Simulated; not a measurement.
**How Sr3SiS (model structure) absorbs and reflects light**

What colour and refractive index does Sr3SiS (model structure) have at this level of theory? The structure is a model built here, which may or may not match a known phase. It was built so: All O replaced by S and Sn replaced by Si in the Pm-3m structure of Sr3SnO.

Program: an electronic-structure code. Level of theory: DFT, PBE, plane-wave PAW, default files, scalar-relativistic, independent-particle optical response without local fields. Results are calculated unless marked as measured.

### Step 1. The structure

Symmetry: Pm-3m, No. 221, cubic system. Conventional cell: a = 5.184 Å, b = 5.184 Å, c = 5.184 Å, α = 90.00°, β = 90.00°, γ = 90.00°. Sr has 2 S at 2.59 Å and 8 Sr at 3.67 Å and 4 Si at 3.67 Å nearest. Nearest to S lie 6 Sr at 2.59 Å. Si has 12 Sr at 3.67 Å nearest. All O replaced by S and Sn replaced by Si in the Pm-3m structure of Sr3SnO. Farther neighbours and most contacts between anions are not listed.

As a file:

```cif
data_structure
_symmetry_space_group_name_H-M 'Pm-3m'
_symmetry_Int_Tables_number 221
_cell_length_a 5.1842
_cell_length_b 5.1842
_cell_length_c 5.1842
_cell_angle_alpha 90.000
_cell_angle_beta 90.000
_cell_angle_gamma 90.000
_cell_volume 139.33
loop_
_atom_site_label
_atom_site_type_symbol
_atom_site_symmetry_multiplicity
_atom_site_Wyckoff_symbol
_atom_site_fract_x
_atom_site_fract_y
_atom_site_fract_z
_atom_site_occupancy
Sr1 Sr 3 c 0.50000 0.50000 0.00000 1
S1 S 1 b 0.50000 0.50000 0.50000 1
Si1 Si 1 a 0.00000 0.00000 0.00000 1
```

### Step 2. Relaxation

Spectra hang on bond lengths, so the cell is first brought to its minimum.

This step: DFT, PBE, plane-wave PAW, default files, scalar-relativistic, relaxation.

Contents of input.yaml:

```yaml
crystal:
  lattice:
    - [5.18416203, 0.0, 0.0]
    - [0.0, 5.18416203, 0.0]
    - [0.0, 0.0, 5.18416203]
  atoms:
    - { symbol: Sr, position: [0.5, 0.5, 0.0] }
    - { symbol: Sr, position: [0.5, 0.0, 0.5] }
    - { symbol: Sr, position: [0.0, 0.5, 0.5] }
    - { symbol: S, position: [0.5, 0.5, 0.5] }
    - { symbol: Si, position: [0.0, 0.0, 0.0] }
kpoints:
  mp_grid: { grid: [5, 5, 5] }
scf:
  occupations: { method: fermi_dirac, width: 0.05 }
hamiltonian:
  xc: pbe
  pseudopotentials: { kind: paw }
output:
  forces: true
  stress: true
relax:
  f_tol: 0.02
  max_steps: 50
  cell: {}
```

Started as:

```
dft run input.yaml --threads 4 --pin off --max-ram 8192MiB --backend cpu --events-out ev --progress --plain --runs-dir out
```

Numbers of over 12 decimals in the logs are rounded to 6 here.

The log of the run:

```text
Engine: dft, aarch64-unknown-linux-gnu
Pseudopotentials: kind: paw
Pseudopotential: Sr, paw, valence charge 10, recommended cutoff 420 eV (normal), Sr.paw
Pseudopotential: S, paw, valence charge 6, recommended cutoff 420 eV (normal), S.paw
Pseudopotential: Si, paw, valence charge 4, recommended cutoff 420 eV (normal), Si.paw
Functional definition: PBE
  parameter kappa = 0.804
  parameter beta = 0.066725
  exchange = pbe_x(kappa = kappa, mu = beta*pi^2/3)
  correlation = pbe_c(beta = beta)
Crystal: 5 atoms, lattice volume = 139.327 Å³
Basis set: ecut = 420 eV, 2777 PW (Γ), exchange–correlation on 72×72×72 points (8 copies of the dense FFT grid, shifted against one another)
Bands: 25, of which v1, the nominal top of the filled ones, is band 20 counted from 1 (19 counted from 0)
Symmetry: 48 space group operations
Space group: Pm-3m (ITA 221), of the structure as read, at distance tolerance 5.2e-5 Å
k-points: 10 of 125
Non-local potential: Sr, projectors of the file, l = 0: 3, l = 1: 2, l = 2: 2
Non-local potential: S, projectors of the file, l = 0: 2, l = 1: 2, l = 2: 2
Non-local potential: Si, projectors of the file, l = 0: 2, l = 1: 2, l = 2: 2
PAW form: soft (Blöchl's): semilocal exchange-correlation on the pseudo side does not see the compensation charge
PAW one-centre angular grid: Sr, 110 points (default); XC on 64 Gauss nodes
PAW one-centre angular grid: S, 110 points (default); XC on 64 Gauss nodes
PAW one-centre angular grid: Si, 110 points (default); XC on 64 Gauss nodes
Initial density: superposition of atomic densities (neutral atoms: chi_scale 0, normalization atom), corrected by the library's trained network
Initial wavefunctions: pseudopotential atomic-orbital guess
Functional: x = pbe(κ = 0.804, μ = 0.219515), c = pbe(β = 0.066725)
SCF iter   1: F=—  HF=-12173.271525 eV  |F-HF|=—  |Δ(HF+E_count)|=         —  Δρ=4.26e-3  dr2=1.03e-1  ethr=1.77e-3  ⟨swp⟩=11.7  Hψ=3660  notcnv=0  defer=2
automatic band count: the SCF goes on with 30 bands, as 25 were too few: the levels above may hold too much charge
preconditioner: auto → Kerker (q_TF=auto, 2.216 Å⁻¹)  [metal: Δε(μ)=0.106 eV  Ē_g=6.056 eV  σ=0.050 eV  W_gap=0.43  n_scr=26 (ndim 8)  ℏωp=11.8 eV  f_vac=0.000  D(μ)=0.60/eV (n_scr^D=0)]
SCF iter   2: F=—  HF=-12173.248932 eV  |F-HF|=—  |Δ(HF+E_count)|=   2.26e-2  Δρ=2.32e-3  dr2=3.55e-2  ethr=2.57e-4  ⟨swp⟩=2.1  Hψ=419  notcnv=0  defer=9
SCF iter   3: F=—  HF=-12173.237752 eV  |F-HF|=—  |Δ(HF+E_count)|=   1.12e-2  Δρ=8.44e-4  dr2=3.70e-3  ethr=8.88e-5  ⟨swp⟩=2.3  Hψ=428  notcnv=0  defer=10
SCF iter   4: F=—  HF=-12173.236733 eV  |F-HF|=—  |Δ(HF+E_count)|=   1.02e-3  Δρ=2.61e-4  dr2=1.51e-4  ethr=9.26e-6  ⟨swp⟩=2.7  Hψ=428  notcnv=0  defer=10
SCF iter   5: F=—  HF=-12173.236719 eV  |F-HF|=—  |Δ(HF+E_count)|=   1.46e-5  Δρ=6.49e-5  dr2=8.79e-6  ethr=3.78e-7  ⟨swp⟩=2.4  Hψ=419  notcnv=0  defer=10
SCF iter   6: F=—  HF=-12173.236955 eV  |F-HF|=—  |Δ(HF+E_count)|=   2.36e-4  Δρ=1.67e-5  dr2=5.14e-7  ethr=2.20e-8  ⟨swp⟩=2.2  Hψ=460  notcnv=0  defer=14
SCF iter   7: F=-12173.236956 eV  HF=-12173.236956 eV  |F-HF|=9.28e-9  |Δ(HF+E_count)|=   1.92e-7  Δρ=4.40e-6  dr2=3.81e-8  ethr=2.50e-10  ⟨swp⟩=5.0  Hψ=976  notcnv=0
SCF 1 converged in 7 iterations: F = -12173.236956 eV  dr2 = 3.81e-8
  greatest PAW one-centre occupation: 0.987 electrons in one spin orbital (limit 2), on the Sr atom at site 2 (counted from 0), in its partial waves of l = 0
relax step   1: F+E_penalty+E_count = -12173.23695555 eV  Δ(F+E_penalty+E_count) = +0.000e0 eV  max|allowed force component| = 3.261e-30 eV/Å  Δτ_max = 0.0000 Å  P = +12.097 GPa  Ω = 139.327 Å³  (7 SCF iters, dr2 threshold 1.00e-7 eV, accepted)
Crystal: 5 atoms, lattice volume = 160.713 Å³
Basis set: ecut = 420 eV, 3119 PW (Γ), exchange–correlation on 72×72×72 points (8 copies of the dense FFT grid, shifted against one another)
Bands: 30, of which v1, the nominal top of the filled ones, is band 20 counted from 1 (19 counted from 0)
Initial density: handed on by an earlier stage of this run
Initial wavefunctions: those handed on with the density
iter 1 solved again at ethr=2.83e-4 eV; its pass at ethr=3.10e-3 eV (dr2=1.13e-1 eV) is discarded
SCF iter   1: F=—  HF=-12174.221348 eV  |F-HF|=—  |Δ(HF+E_count)|=         —  Δρ=4.55e-3  dr2=1.10e-1  ethr=2.83e-4  ⟨swp⟩=2.1  Hψ=1840  notcnv=0
preconditioner: auto → Resta (q_TF=auto, 2.164 Å⁻¹)  ε∞=4.6  [insulator: Δε(μ)=0.168 eV  Ē_g=5.742 eV  σ=0.050 eV  W_gap=0.67  n_scr=26 (ndim 8)  ℏωp=11.0 eV  f_vac=0.000  D(μ)=0.35/eV (n_scr^D=0)  ε∞_Penn≈4.6]
SCF iter   2: F=—  HF=-12174.197696 eV  |F-HF|=—  |Δ(HF+E_count)|=   2.37e-2  Δρ=1.76e-3  dr2=1.27e-2  ethr=2.76e-4  ⟨swp⟩=2.9  Hψ=473  notcnv=0
SCF iter   3: F=—  HF=-12174.196611 eV  |F-HF|=—  |Δ(HF+E_count)|=   1.08e-3  Δρ=8.21e-4  dr2=1.93e-3  ethr=3.18e-5  ⟨swp⟩=2.0  Hψ=411  notcnv=0
SCF iter   4: F=—  HF=-12174.197072 eV  |F-HF|=—  |Δ(HF+E_count)|=   4.60e-4  Δρ=1.87e-4  dr2=1.19e-4  ethr=4.83e-6  ⟨swp⟩=2.6  Hψ=439  notcnv=0
SCF iter   5: F=—  HF=-12174.197417 eV  |F-HF|=—  |Δ(HF+E_count)|=   3.45e-4  Δρ=5.03e-5  dr2=4.48e-6  ethr=2.99e-7  ⟨swp⟩=2.2  Hψ=384  notcnv=0
SCF iter   6: F=-12174.197419 eV  HF=-12174.197419 eV  |F-HF|=7.12e-8  |Δ(HF+E_count)|=   2.13e-6  Δρ=8.08e-6  dr2=1.47e-7  ethr=1.25e-9  ⟨swp⟩=5.1  Hψ=1035  notcnv=0
SCF 2 converged in 6 iterations: F = -12174.197419 eV  dr2 = 1.47e-7
relax step   2: F+E_penalty+E_count = -12174.19741884 eV  Δ(F+E_penalty+E_count) = -9.605e-1 eV  max|allowed force component| = 2.939e-30 eV/Å  Δτ_max = 0.0000 Å  P = +3.298 GPa  Ω = 160.713 Å³  energy of the carried Pulay correction = -8.789e-4 eV  (6 SCF iters, dr2 threshold 5.00e-7 eV, accepted)
Crystal: 5 atoms, lattice volume = 170.504 Å³
Basis set: ecut = 420 eV, 3287 PW (Γ), exchange–correlation on 72×72×72 points (8 copies of the dense FFT grid, shifted against one another)
iter 1 solved again at ethr=3.24e-5 eV; its pass at ethr=3.10e-3 eV (dr2=1.29e-2 eV) is discarded
SCF iter   1: F=—  HF=-12174.322338 eV  |F-HF|=—  |Δ(HF+E_count)|=         —  Δρ=1.51e-3  dr2=1.27e-2  ethr=3.24e-5  ⟨swp⟩=1.2  Hψ=1754  notcnv=0
preconditioner: auto → Resta (q_TF=auto, 2.143 Å⁻¹)  ε∞=4.6  [insulator: Δε(μ)=0.125 eV  Ē_g=5.617 eV  σ=0.050 eV  W_gap=0.54  n_scr=26 (ndim 8)  ℏωp=10.6 eV  f_vac=0.000  D(μ)=0.44/eV (n_scr^D=0)  ε∞_Penn≈4.6]
SCF iter   2: F=—  HF=-12174.320007 eV  |F-HF|=—  |Δ(HF+E_count)|=   2.33e-3  Δρ=6.40e-4  dr2=1.46e-3  ethr=3.17e-5  ⟨swp⟩=2.0  Hψ=345  notcnv=0
preconditioner: auto → Kerker (q_TF=auto, 2.143 Å⁻¹)  [metal: Δε(μ)=0.102 eV  Ē_g=5.617 eV  σ=0.050 eV  W_gap=0.44  n_scr=26 (ndim 8)  ℏωp=10.6 eV  f_vac=0.000  D(μ)=0.55/eV (n_scr^D=0)]
SCF iter   3: F=—  HF=-12174.320055 eV  |F-HF|=—  |Δ(HF+E_count)|=   4.86e-5  Δρ=3.65e-4  dr2=4.42e-4  ethr=3.64e-6  ⟨swp⟩=2.1  Hψ=344  notcnv=0
SCF iter   4: F=—  HF=-12174.320504 eV  |F-HF|=—  |Δ(HF+E_count)|=   4.49e-4  Δρ=7.41e-5  dr2=1.41e-5  ethr=1.11e-6  ⟨swp⟩=2.5  Hψ=447  notcnv=0
SCF iter   5: F=—  HF=-12174.320506 eV  |F-HF|=—  |Δ(HF+E_count)|=   2.16e-6  Δρ=2.16e-5  dr2=1.32e-6  ethr=3.52e-8  ⟨swp⟩=2.6  Hψ=457  notcnv=0
SCF iter   6: F=-12174.320506 eV  HF=-12174.320506 eV  |F-HF|=7.62e-8  |Δ(HF+E_count)|=   6.58e-8  Δρ=8.53e-6  dr2=2.08e-7  ethr=1.25e-9  ⟨swp⟩=5.0  Hψ=955  notcnv=0
SCF 3 converged in 6 iterations: F = -12174.320506 eV  dr2 = 2.08e-7
  greatest PAW one-centre occupation: 0.987 electrons in one spin orbital (limit 2), on the Sr atom at site 0 (counted from 0), in its partial waves of l = 0
relax step   3: F+E_penalty+E_count = -12174.32050641 eV  Δ(F+E_penalty+E_count) = -1.231e-1 eV  max|allowed force component| = 4.010e-31 eV/Å  Δτ_max = 0.0000 Å  P = +0.871 GPa  Ω = 170.504 Å³  energy of the carried Pulay correction = -1.241e-3 eV  (6 SCF iters, dr2 threshold 5.00e-7 eV, accepted)
[...]
relax step   4: F+E_penalty+E_count = -12174.33175594 eV  Δ(F+E_penalty+E_count) = -1.125e-2 eV  max|allowed force component| = 7.461e-31 eV/Å  Δτ_max = 0.0000 Å  P = -0.162 GPa  Ω = 175.891 Å³  energy of the carried Pulay correction = -1.431e-3 eV  (5 SCF iters, dr2 threshold 5.00e-7 eV, accepted)
[...]
relax step   5: F+E_penalty+E_count = -12174.33224560 eV  Δ(F+E_penalty+E_count) = -4.897e-4 eV  max|allowed force component| = 4.261e-30 eV/Å  Δτ_max = 0.0000 Å  P = -0.001 GPa  Ω = 174.992 Å³  energy of the carried Pulay correction = -1.400e-3 eV  (5 SCF iters, dr2 threshold 6.55e-8 eV, accepted)
Basis set: ecut = 420 eV, 3407 PW (Γ), exchange–correlation on 80×80×80 points (8 copies of the dense FFT grid, shifted against one another)
Initial wavefunctions: pseudopotential atomic-orbital guess (no wavefunctions were taken with the density)
iter 1 solved again at ethr=2.45e-7 eV; its pass at ethr=3.10e-3 eV (dr2=9.78e-5 eV) is discarded
SCF iter   1: F=—  HF=-12174.335227 eV  |F-HF|=—  |Δ(HF+E_count)|=         —  Δρ=1.17e-4  dr2=3.20e-6  ethr=2.45e-7  ⟨swp⟩=3.9  Hψ=2781  notcnv=0
preconditioner: auto → Kerker (q_TF=auto, 2.133 Å⁻¹)  [metal: Δε(μ)=0.126 eV  Ē_g=5.551 eV  σ=0.050 eV  W_gap=0.48  n_scr=26 (ndim 8)  ℏωp=10.5 eV  f_vac=0.000  D(μ)=0.49/eV (n_scr^D=0)]
SCF iter   2: F=—  HF=-12174.335397 eV  |F-HF|=—  |Δ(HF+E_count)|=   1.70e-4  Δρ=6.18e-5  dr2=7.75e-7  ethr=8.00e-9  ⟨swp⟩=2.0  Hψ=471  notcnv=0
SCF iter   3: F=—  HF=-12174.335407 eV  |F-HF|=—  |Δ(HF+E_count)|=   1.00e-5  Δρ=4.12e-6  dr2=7.01e-9  ethr=1.94e-9  ⟨swp⟩=2.0  Hψ=486  notcnv=0
SCF iter   4: F=—  HF=-12174.335407 eV  |F-HF|=—  |Δ(HF+E_count)|=   4.39e-8  Δρ=5.98e-7  dr2=6.69e-10  ethr=1.75e-11  ⟨swp⟩=2.2  Hψ=519  notcnv=0
SCF iter   5: F=—  HF=-12174.335407 eV  |F-HF|=—  |Δ(HF+E_count)|=  2.75e-10  Δρ=1.29e-7  dr2=8.96e-11  ethr=1.67e-12  ⟨swp⟩=3.0  Hψ=540  notcnv=0
SCF iter   6: F=-12174.335407 eV  HF=-12174.335407 eV  |F-HF|=1.82e-12  |Δ(HF+E_count)|=  1.09e-11  Δρ=4.68e-8  dr2=1.36e-11  ethr=1.00e-12  ⟨swp⟩=4.0  Hψ=923  notcnv=0
SCF 6 converged in 6 iterations: F = -12174.335407 eV  dr2 = 1.36e-11
relax step   6: F+E_penalty+E_count = -12174.33540715 eV  Δ(F+E_penalty+E_count) = -3.162e-3 eV  max|allowed force component| = 3.228e-30 eV/Å  Δτ_max = 0.0000 Å  P = +0.020 GPa  Ω = 174.992 Å³  stress off target by 2.03e-2 GPa  SCF on the basis re-selected at this cell (its energy is not comparable with the rows above)  (6 SCF iters)
basis re-selected at this cell: Δ(F+E_penalty+E_count) = -3.162e-3 eV, ΔP = +0.021 GPa vs the last step (what re-selecting the basis moved, of the pressure what is left beyond the Pulay correction that the steps carried, after the strain that the cell walked since its last selection, with what the two solves' SCF thresholds leave and, on support functions, any second-order correction that the steps lacked; it is no measure of the basis error at this ecutwfc). The dense FFT grid was sized anew with the basis: this SCF ran on 40×40×40 points, the steps before it on 36×36×36, so part of this shift can come from that change (see relax.cell in the input reference). [rest of the remark cut]
SCF converged after 6 iterations
Free energy (F): -12174.335407 eV
Harris-Foulkes:  -12174.335407 eV  (|F-HF|=1.82e-12)
Internal energy: -12174.331371 eV  (E = F + TS)
E sigma→0 (E₀):  -12174.333389 eV
Entropy (-TS):   -0.004036 eV (-0.807 meV/atom)
Fermi energy:    6.525588 eV
--- Per-component energies (eV) ---
  E_band       = -364.241059
  E_kinetic    = 879.260957
  E_local      = -2516.695959  (includes V_loc(G=0)·N_el)
  E_nonlocal   = 659.103161
  E_hartree    = 680.421330
  E_xc         = -670.612925
  E_vxc        = -618.071811  (∫ρ·V_xc dr)
  E_paw        = -9196.377068  (= ΣΔE_a)
  E_vpaw       = -128.679987  (= ΣTr[D̂ρ^β])
  E_aug_tail   = 0.000005  (compensation charges beyond the density's cutoff)
  E_ewald      = -2009.430872
  E_smearing   = -0.004036  (= −TS)
  E_closure    = -0.000000  (closes the sum)
  Σ components = -12174.335407   (vs F -12174.335407, Δ=0.00e0)
--- Forces (eV/Å), atoms counted from 1 ---
  atom   1  Sr     0.00000000    -0.00000000     0.00000000
  atom   2  Sr    -0.00000000     0.00000000    -0.00000000
  atom   3  Sr    -0.00000000     0.00000000     0.00000000
  atom   4  S      0.00000000     0.00000000    -0.00000000
  atom   5  Si    -0.00000000     0.00000000    -0.00000000
  max |Σ_I F_I| component: 7.53e-30 eV/Å
--- Stress (GPa, compression-positive) ---
        0.020315       0.000000      -0.000000
        0.000000       0.020315       0.000000
       -0.000000       0.000000       0.020315
  P = ⅓ Tr σ = 0.0203 GPa (0.203 kbar)
--- Relaxed structure (5 steps of the walk, 5 accepted, 1 SCFs on fresh bases) ---
  F+E_penalty+E_count = -12174.33540715 eV   max|allowed force component| = 3.228e-30 eV/Å   (the final SCF, on the basis selected at the relaxed cell)
  cell:  # Å, volume = 174.9918 Å³
    - [5.593358, 0, 0]
    - [0, 5.593358, 0.0]
    - [0, 0.0, 5.593358]
  atoms:
    - { symbol: Sr, position: [0.500000, 0.500000, 0] }
    - { symbol: Sr, position: [0.500000, 0, 0.500000] }
    - { symbol: Sr, position: [0, 0.500000, 0.500000] }
    - { symbol: S, position: [0.500000, 0.500000, 0.500000] }
    - { symbol: Si, position: [0, 0, 0] }
```

Run time: 4.8 s. Hardware: 4 threads of Arm Neoverse V1, shared host; peak memory 0.46 GiB.

Step by step:

| step | energy less that of the first step (eV) | largest force component (eV/Å) | pressure (GPa) | volume (Å³) |
| --- | --- | --- | --- | --- |
| 1 | 0.0000 | 0.0000 | 12.10 | 139.33 |
| 2 | -0.9605 | 0.0000 | 3.30 | 160.71 |
| 3 | -1.0835 | 0.0000 | 0.87 | 170.50 |
| 4 | -1.0948 | 0.0000 | -0.16 | 175.89 |
| 5 | -1.0953 | 0.0000 | 0.00 | 174.99 |
| 6* | -1.0985 | 0.0000 | 0.02 | 174.99 |

Relaxation steps marked * repeat the geometry before them on a plane-wave basis chosen anew for their cell, so energy and pressure can jump there.

The run keeps the 48 symmetry operations that it works with, so distortions that break them were not tested.

| conventional cell, symmetrised | before | after | change |
| --- | --- | --- | --- |
| a (Å) | 5.184 | 5.593 | +7.9 % |
| b (Å) | 5.184 | 5.593 | +7.9 % |
| c (Å) | 5.184 | 5.593 | +7.9 % |
| volume (Å³/atom) | 27.87 | 35.00 | +25.6 % |

The relaxed structure:

```xyz
5
Lattice="5.5934 0.0000 0.0000 0.0000 5.5934 0.0000 0.0000 0.0000 5.5934" Properties=species:S:1:pos:R:3 pbc="T T T"
Sr    2.7967    2.7967    0.0000
Sr    2.7967    0.0000    2.7967
Sr    0.0000    2.7967    2.7967
S     2.7967    2.7967    2.7967
Si    0.0000    0.0000    0.0000
```

The relaxation ends with a pressure of 0.02 GPa.

(Continued in part 2 of 2.)

[Logs are printed without paths, hosts, clocks, repeated set-up lines and the standing remarks that a program may print on its own settings, such as how far it seeks lower states.]

[Hosts, paths, dates, database ids (printed as entryN), source tags and the programs' standing remarks are cut or masked in the printed files.]
